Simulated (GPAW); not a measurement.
Two runs on BiSb (puckered monolayer).

The cell holds 4 atoms: 2 Sb and 2 Bi. Its edges and angles: a = 4.710 Å, b = 4.397 Å, c = 13.700 Å, α = 90.0°, β = 90.0°, γ = 90.0°. Vacuum lies along c.

```xyz
4
Lattice="4.7098 0.0000 0.0000 0.0000 4.3972 0.0000 0.0000 0.0000 13.7000" Properties=species:S:1:pos:R:3
Sb    0.1698    0.0000    8.2307
Bi    2.1572    2.1986    8.3214
Bi    2.5526    2.1986    5.3786
Sb    4.5400    0.0000    5.4693
```

The structure was relaxed with LDA. The runs that relaxed it are not among those shown. Spin-orbit coupling is left out unless a run names it.

The first (GPAW, one-shot HSE06 on LDA, PAW, 4×4×1 mesh, static) moved the gap on the mesh from 0.30 eV to 0.71 eV.

**Question.** What gap does the second give (GPAW, G0W0 on LDA, extrapolated in the cutoff, PAW, 4×4×1 mesh, screening to 60 eV, full frequency, Hilbert transform)?

0.92 eV, that is +0.21 eV from the first. The hybrid holds a fixed share of exchange, while G0W0 computes the screening of this system.

These stock PAW sets were not made for GW.

In the G0W0, extrapolated in the cutoff run levels were corrected at 1 k point alone, so a gap called «on the mesh» is the least over those, and an edge elsewhere would be missed.

Measured cost of this study's runs, whether or not they are used above (GPAW, BiSb, 4 atoms, cutoff 450 eV), all on 8 MPI ranks of Arm Neoverse V2, shared host:

| run | level | k-mesh | bands | screening cutoff | frequencies | wall time |
| --- | --- | --- | --- | --- | --- | --- |
| SCF | LDA | 8×8×1 | – | – | – | 31 s |
| states at fixed density | LDA | 4×4×1 | 309 | – | – | 2.6 min |
| hybrid levels | HSE06 on LDA | 4×4×1 | – | – | – | 3.1 s |
| G0W0 | LDA | 4×4×1 | – | 60 eV | full frequency | 3.2 min |

Each time is that of one step. Some steps read the files of earlier runs, which need not all be listed here.

[Paths, hosts, dates, memory and timing lines, banners, echoed tables and standing remarks are left out of the program output.]

[Logs are printed without paths, hosts, clocks, repeated set-up lines and the standing remarks that a program may print on its own settings, such as how far it seeks lower states.]

[Runs of the session that timed out or met a known fault of the program may be left out.]

[Hosts, paths, dates, database ids (printed as entryN), source tags and the programs' standing remarks are cut or masked in the printed files.]
